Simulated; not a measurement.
## GeN (hypothetical): pressure against volume, fitted and tested on a withheld row

System: GeN (hypothetical), 1 Ge and 1 N in the cell, space group Fm-3m. From the study “GeN (hypothetical, Fm-3m): phonons against volume”.

Method: DFT PBE, scalar-relativistic, plane waves, PAW. Settings shared by all rows: cutoff 420 eV, 16×16×16 k-mesh, Methfessel-Paxton occupations, smearing width 0.15 eV. This run has no spin polarisation although its electron count is odd. Imaginary modes appear at V/V0 = 0.97, 0.985, 1, 1.015, 1.03 and 1.05, so too few stable volumes remain for a free-energy fit. In a metal soft modes also hang on the k-mesh and the smearing, which were not converged here. The cell has an odd number of electrons and the run has no spin polarisation, so it is forced to be a metal; the real compound may order or distort.

Each row is one run; the cell is scaled evenly and the fractional positions agree within 0.0002.

Computed values, one withheld (times on 4 threads of Arm Neoverse V2, shared host):

```csv
volume (Å³/atom),pressure (GPa),time
10.964,5.18,0.69 s
11.134,2.48,0.69 s
11.473,?,0.69 s
11.642,-4.41,0.74 s
11.868,-6.96,0.77 s
```

What pressure should the row at volume = 11.473 Å³/atom hold? Fit a suitable law to the other rows.

**Law.** The bulk modulus is B = −dP/d ln V, and it changes with volume, so the pressure is fitted as a parabola in u = ln(V/11.473). In symbols, P = c0 + c1 u + c2 u², with pressure in GPa.

**Fit.** Least squares on 4 rows gives c0 = -2.3038, c1 = -149.216 and c2 = 345.344.

```csv
volume (Å³/atom),u,computed,fit,computed − fit
10.964,-0.045379,5.18,5.179,0.001
11.134,-0.029993,2.48,2.482,-0.002
11.642,0.014623,-4.41,-4.412,0.002
11.868,0.033849,-6.96,-6.959,-0.001
```

At V = 11.473, where u = 0, the slope gives B = −dP/d ln V = 149 GPa. The fit crosses zero pressure at u = -0.0149, V = 11.3 Å³/atom.

**Prediction.** At volume = 11.473 Å³/atom, u = 0, so the law predicts -2.304 GPa. The computed value is -2.30 GPa, within one unit of its last digit of the prediction. The row lies between fitted rows, so this is an interpolation.

[Logs are printed without paths, hosts, clocks, repeated set-up lines and the standing remarks that a program may print on its own settings, such as how far it seeks lower states.]

[Hosts, paths, dates, database ids (printed as entryN), source tags and the programs' standing remarks are cut or masked in the printed files.]

[A step with changed settings may run another functional than the one named; its input shows which.]
